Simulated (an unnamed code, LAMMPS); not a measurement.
# Relaxing glassy 61Al2O3-39P2O5 (mol %) (104 atoms), part 2 of 3

Wanted: the relaxed structure of glassy 61Al2O3-39P2O5 (mol %) (104 atoms) and its electronic structure.

unnamed code; Kohn-Sham DFT, PBE, PAW (set soft_2), plane waves.

The cell: 22 Al, 14 P and 68 O. The quench rate of 50 K/ps is many orders above laboratory rates. The network of bonds at the start is that of the classical potential that made the cell. The Brillouin zone is sampled at Γ only, in a cell whose shortest periodic width is 11 Å.

So far. Step 3 (Single point at the start): Neighbours are counted within 2.48 Å (O-Al), 2.02 Å (O-P).

### 4. Relaxation

The atoms are relaxed in the fixed cell, aiming at the force tolerance of the input.

Contents of input.yaml:

```yaml
crystal:
  lattice:
    - [10.80682, 0.0, 0.0]
    - [0.0, 10.80682, 0.0]
    - [0.0, 0.0, 10.80682]
  atoms:
    [... the 104 atom lines of step 3 ...]
kpoints:
  mp_grid: { grid: [1, 1, 1] }
hamiltonian:
  xc: pbe
scf:
  occupations: { method: fixed }
output:
  forces: true
relax:
  f_tol: 0.05
  max_steps: 120
```

Command:

```sh
> dft run input.yaml --threads 4 --pin off --max-ram 8192MiB --backend cpu --events-out ev --progress --plain --runs-dir out
```

Numbers of over 12 decimals in the logs are rounded to 6 here.

Log:

```text
[...]
Crystal: 104 atoms, lattice volume = 1262.100 Å³
Basis set: ecut = 420 eV, 24837 PW (Γ), exchange–correlation on 150×150×150 points (8 copies of the dense FFT grid, shifted against one another)
Bands: 376, of which v1, the nominal top of the filled ones, is band 272 counted from 1 (271 counted from 0)
Symmetry: 1 space group operations
[...]
k-points: 1
[...]
SCF iter   1: F=—  HF=-61076.202616 eV  |F-HF|=—  |Δ(HF+E_count)|=         —  Δρ=3.59e-3  dr2=2.91e-1  ethr=1.77e-3  ⟨swp⟩=7.0  Hψ=1377  notcnv=0  defer=101
[...]
SCF iter   6: F=-61076.140096 eV  HF=-61076.140087 eV  |F-HF|=9.27e-6  |Δ(HF+E_count)|=   1.64e-5  Δρ=4.62e-5  dr2=2.10e-5  ethr=1.15e-8  ⟨swp⟩=4.0  Hψ=1344  notcnv=0
SCF 1 converged in 6 iterations: F = -61076.140096 eV  dr2 = 2.10e-5
[...]
relax step   1: F+E_penalty+E_count = -61076.14009583 eV  Δ(F+E_penalty+E_count) = +0.000e0 eV  max|allowed force component| = 4.050e0 eV/Å  Δτ_max = 0.0000 Å  (6 SCF iters, dr2 threshold 6.25e-5 eV, accepted)
[... from here on, the SCF cycles and remarks between the steps are left out ...]
relax step   2: F+E_penalty+E_count = -61080.01089519 eV  Δ(F+E_penalty+E_count) = -3.871e0 eV  max|allowed force component| = 2.574e0 eV/Å  Δτ_max = 0.1163 Å  (6 SCF iters, dr2 threshold 1.00e-4 eV, accepted)
relax step   3: F+E_penalty+E_count = -61083.69517528 eV  Δ(F+E_penalty+E_count) = -3.684e0 eV  max|allowed force component| = 1.235e0 eV/Å  Δτ_max = 0.2000 Å  (7 SCF iters, dr2 threshold 1.00e-4 eV, accepted)
relax step   4: F+E_penalty+E_count = -61084.22149678 eV  Δ(F+E_penalty+E_count) = -5.263e-1 eV  max|allowed force component| = 1.577e0 eV/Å  Δτ_max = 0.1302 Å  (6 SCF iters, dr2 threshold 1.00e-4 eV, accepted)
relax step   5: F+E_penalty+E_count = -61084.47029487 eV  Δ(F+E_penalty+E_count) = -2.488e-1 eV  max|allowed force component| = 2.626e-1 eV/Å  Δτ_max = 0.2000 Å  (6 SCF iters, dr2 threshold 1.00e-4 eV, accepted)
relax step   6: F+E_penalty+E_count = -61084.59740964 eV  Δ(F+E_penalty+E_count) = -1.271e-1 eV  max|allowed force component| = 2.492e-1 eV/Å  Δτ_max = 0.2000 Å  (7 SCF iters, dr2 threshold 4.31e-6 eV, accepted)
relax step   7: F+E_penalty+E_count = -61084.58849154 eV  Δ(F+E_penalty+E_count) = +8.918e-3 eV  max|allowed force component| = 8.813e-1 eV/Å  Δτ_max = 0.1956 Å  (8 SCF iters, dr2 threshold 3.88e-6 eV, rejected (line search))
relax step   8: F+E_penalty+E_count = -61084.68969773 eV  Δ(F+E_penalty+E_count) = -9.229e-2 eV  max|allowed force component| = 1.655e-1 eV/Å  Δτ_max = 0.0978 Å  (9 SCF iters, accepted)
relax step   9: F+E_penalty+E_count = -61084.73831673 eV  Δ(F+E_penalty+E_count) = -4.862e-2 eV  max|allowed force component| = 2.771e-1 eV/Å  Δτ_max = 0.1000 Å  (7 SCF iters, dr2 threshold 1.21e-5 eV, accepted)
relax step  10: F+E_penalty+E_count = -61084.79926287 eV  Δ(F+E_penalty+E_count) = -6.095e-2 eV  max|allowed force component| = 9.562e-2 eV/Å  Δτ_max = 0.1500 Å  (6 SCF iters, dr2 threshold 3.39e-5 eV, accepted)
relax step  11: F+E_penalty+E_count = -61084.81114859 eV  Δ(F+E_penalty+E_count) = -1.189e-2 eV  max|allowed force component| = 6.004e-2 eV/Å  Δτ_max = 0.0535 Å  (9 SCF iters, accepted)
relax step  12: F+E_penalty+E_count = -61084.81281124 eV  Δ(F+E_penalty+E_count) = -1.663e-3 eV  max|allowed force component| = 6.661e-2 eV/Å  Δτ_max = 0.0303 Å  (8 SCF iters, accepted)
relax step  13: F+E_penalty+E_count = -61084.81417970 eV  Δ(F+E_penalty+E_count) = -1.368e-3 eV  max|allowed force component| = 2.008e-2 eV/Å  Δτ_max = 0.0146 Å  (7 SCF iters, accepted)
SCF converged after 7 iterations
Free energy (F): -61084.814180 eV
[...]
Internal energy: -61084.814180 eV  (E = F + TS)
E sigma→0 (E₀):  -61084.814180 eV
Fermi energy:    4.276907 eV
[...]
--- Forces (eV/Å), atoms counted from 1 ---
  atom   1  Al    -0.00091416     0.00249296     0.00688944
  atom   2  Al     0.00196079     0.00176002    -0.00088101
  atom   3  Al    -0.01271208     0.00380742     0.00427700
  atom   4  Al     0.00805492    -0.00110228     0.00623662
  atom   5  Al    -0.00553366     0.00041178    -0.00071895
  atom   6  Al    -0.00170783    -0.00212933    -0.00390206
  atom   7  Al    -0.00405459     0.01278668     0.00604795
  atom   8  Al    -0.00747615    -0.00916801     0.00145035
  atom   9  Al    -0.00901900     0.00181824    -0.00373620
  atom  10  Al     0.00470114     0.00187271     0.00196533
  atom  11  Al     0.00213716    -0.00157684    -0.00028171
  atom  12  Al     0.00379668    -0.00623876    -0.00507412
  atom  13  Al     0.00334639     0.00951186    -0.00290538
  atom  14  Al    -0.00378412     0.00414762    -0.00420323
[...]
atom 103  O     -0.00637085     0.00268394    -0.00271500
  atom 104  O      0.01185328     0.00084506     0.01069246
  max |Σ_I F_I| component: 7.46e-5 eV/Å
--- Relaxed structure (13 steps of the walk, 12 accepted, 0 SCFs on fresh bases) ---
  F+E_penalty+E_count = -61084.81417970 eV   max|allowed force component| = 2.008e-2 eV/Å
  atoms:
    - { symbol: Al, position: [0.167682, 0.133027, 0.239036] }
    - { symbol: Al, position: [0.893692, 0.978173, 0.904323] }
    - { symbol: Al, position: [0.556327, 0.469855, 0.00618929] }
    - { symbol: Al, position: [0.988660, 0.808832, 0.142194] }
[...]
- { symbol: O, position: [0.145598, 0.305945, 0.901651] }
```

Wall time 53 s (4 threads of Intel Xeon 6975P-C (Granite Rapids), shared host); peak memory 1.5 GiB; 3.3 min of CPU time.

The steps of the relaxation:

```
step  energy less that of the first step (eV)  largest force component (eV/Å)
   1                                   0.0000                          4.0497
   2                                  -3.8708                          2.5739
   3                                  -7.5551                          1.2349
   4                                  -8.0814                          1.5771
   5                                  -8.3302                          0.2626
   6                                  -8.4573                          0.2492
   7                                  -8.4484                          0.8813
   8                                  -8.5496                          0.1655
   9                                  -8.5982                          0.2771
  10                                  -8.6592                          0.0956
  11                                  -8.6711                          0.0600
  12                                  -8.6727                          0.0666
  13                                  -8.6741                          0.0201
```

Relaxation step 7 was tried and not accepted.

The atoms that moved most (Å):

```
atom      dx      dy      dz  length
 O60   0.239   0.584   0.369   0.731
 O55  -0.369   0.594   0.080   0.704
 O49  -0.476  -0.254   0.398   0.670
 O51  -0.126  -0.379   0.499   0.639
 O70   0.387   0.046   0.487   0.624
 Al4   0.224   0.337   0.326   0.519
 O62  -0.290  -0.306  -0.299   0.517
Al10  -0.183  -0.450  -0.129   0.503
```

The relaxation changed the energy by -83.4 meV/atom, and atoms moved by 0.29 Å r.m.s., 0.73 Å at most.

### 5. Distances and neighbours after relaxation

Bonds before and after, by the cutoffs listed below:

```
pair  bonds before  bonds after  mean before (Å)  mean after (Å)  spread before (Å)  spread after (Å)
O-Al            94           95            1.804           1.816              0.119             0.087
 O-P            56           56            1.532           1.547              0.037             0.042
```

Density 2.78 g/cm³, 12.14 Å³ an atom.

Pair distribution functions g(r), in bins of 0.2 Å:

```
r (Å)  total   O-O  O-Al    O-P  Al-Al  Al-P   P-P
 1.40   0.09  0.00  0.00   0.48   0.00  0.00  0.00
 1.60   2.29  0.00  0.72  11.88   0.00  0.00  0.00
 1.80   2.13  0.00  7.73   0.00   0.00  0.00  0.00
 2.00   0.32  0.00  1.15   0.00   0.00  0.00  0.00
 2.20   0.04  0.00  0.15   0.00   0.00  0.00  0.00
 2.40   0.46  1.05  0.06   0.00   0.00  0.00  0.00
 2.60   1.28  2.90  0.05   0.08   0.29  0.00  0.00
 2.80   1.03  2.00  0.34   0.00   1.55  0.20  0.00
 3.00   1.17  1.69  0.18   0.35   1.81  3.56  2.26
 3.20   0.93  0.74  0.65   0.40   2.63  3.96  1.05
 3.40   0.90  0.60  1.04   1.41   2.21  0.14  0.00
 3.60   0.89  0.60  1.29   1.38   0.15  0.51  0.00
 3.80   1.04  0.69  1.27   1.71   0.57  0.90  0.70
 4.00   1.17  0.67  1.70   1.95   0.39  0.72  0.62
 4.20   1.17  0.88  1.75   1.11   0.94  0.56  1.75
 4.40   1.04  0.89  1.27   0.85   1.07  1.18  2.35
 4.60   1.06  1.08  1.11   0.93   0.69  1.29  0.96
 4.80   1.03  1.31  0.67   0.80   0.90  1.56  0.90
 5.00   1.04  1.37  0.71   0.69   1.33  0.97  1.02
 5.20   0.99  1.19  0.82   0.74   1.23  0.96  0.95
```

Bonds by pair of elements; cutoffs follow the first minimum of g(r), held within bounds set by covalent radii, and pairs that aren't listed don't count as bonded:

```
pair A-B  cutoff (Å)  bonds  mean length (Å)  spread (Å)  shortest (Å)  B about A  A about B
    O-Al        2.33     95             1.82       0.087          1.68       1.40       4.32
     O-P        2.02     56             1.55       0.042          1.50      0.824          4
```

How many atoms have how many bonded neighbours:

```
element  mean   2   3   4  5
     Al  4.32   0   0  15  7
      O  2.22  53  15   0  0
      P     4   0   0  14  0
```

Bond angles, per cent of each kind in bins of 5°:

```
angle (°)  O-Al-O  O-P-O  Al-O-P  Al-O-Al
    75–80     1.9    0.0     0.0      0.0
    80–85     6.9    0.0     0.0      0.0
    85–90     6.9    0.0     0.0      2.2
    90–95     7.5    0.0     0.0      4.4
   95–100     8.8    3.6     0.0     11.1
  100–105    18.8   10.7     0.0      4.4
  105–110    11.3   40.5     0.0      4.4
  110–115    11.9   38.1     2.1     17.8
  115–120     6.2    5.9     4.3      4.4
  120–125     5.6    1.2     6.4     20.0
  125–130     3.8    0.0    10.6      8.9
  130–135     1.2    0.0    23.4      8.9
  135–140     1.9    0.0    10.6      4.4
  140–145     0.6    0.0     6.4      0.0
  145–150     1.2    0.0    17.0      2.2
  150–155     1.9    0.0     2.1      0.0
  155–160     0.6    0.0     8.5      6.7
  160–165     1.9    0.0     4.3      0.0
  165–170     0.6    0.0     2.1      0.0
  170–175     0.6    0.0     0.0      0.0
  175–180     0.0    0.0     2.1      0.0
```

Bond angles (no mean is given where the spread exceeds 20°):

```
  angle  count  mean (°)  spread (°)
 O-Al-O    160       108        19.3
  O-P-O     84       109         4.4
 Al-O-P     47       139          14
Al-O-Al     45       119        16.8
  P-O-P      6       144         7.6
```

Oxygen atoms by the number of network formers (Si, P, Ge, B, Al, As, Ga) bound to them:

```
network formers bound to O  O atoms  per cent
                         0        0         0
                         1        0         0
                         2       53      77.9
                         3       15      22.1
```

Network units: each former by its oxygen neighbours and how many of them bridge to another former:

```
former  O neighbours  bridging O  atoms
     P             4           4     14
    Al             4           4     15
    Al             5           5      7
```

Bond length by coordination (bonds to H left out):

```
element  coordination  atoms  mean bond length (Å)
     Al             4     15                  1.78
     Al             5      7                  1.88
      O             2     53                  1.66
      O             3     15                  1.84
```

Rings of the network by King's shortest-path rule, up to 12 atoms, one path for each pair of neighbours; H, halogens, alkali and alkaline-earth atoms are left out, and the last column divides by all other atoms, bonded or not:

```
ring size (atoms)  rings  per network atom
                4      5             0.048
                6      7             0.067
                8     23             0.221
               10     31             0.298
               12     32             0.308
```

For some of the pairs, g(r) has its first main peak near 2.5 Å (O-O), 1.8 Å (O-Al), 1.6 Å (O-P), 3.3 Å (Al-Al), 3.1 Å (Al-P) and 3.0 Å (P-P). By these cutoffs 68 % of Al atoms have 4, 78 % of O atoms have 2 and all P atoms have 4 bonded neighbours. 78 % of the oxygens bridge two formers (P and Al) and 0 % are non-bridging; 22 % join three. The commonest Al unit has 4 oxygens, 4 of them shared with other formers (15 of 22 atoms). Rings of 12 atoms are the most common (33 % of those counted); sizes run from 4 to 12, where the search stops.

(Part 2 of 3 ends here.)

[Logs are printed without paths, hosts, clocks, repeated set-up lines and the standing remarks that a program may print on its own settings, such as how far it seeks lower states.]

[Hosts, paths, dates, database ids (printed as entryN), source tags and the programs' standing remarks are cut or masked in the printed files.]
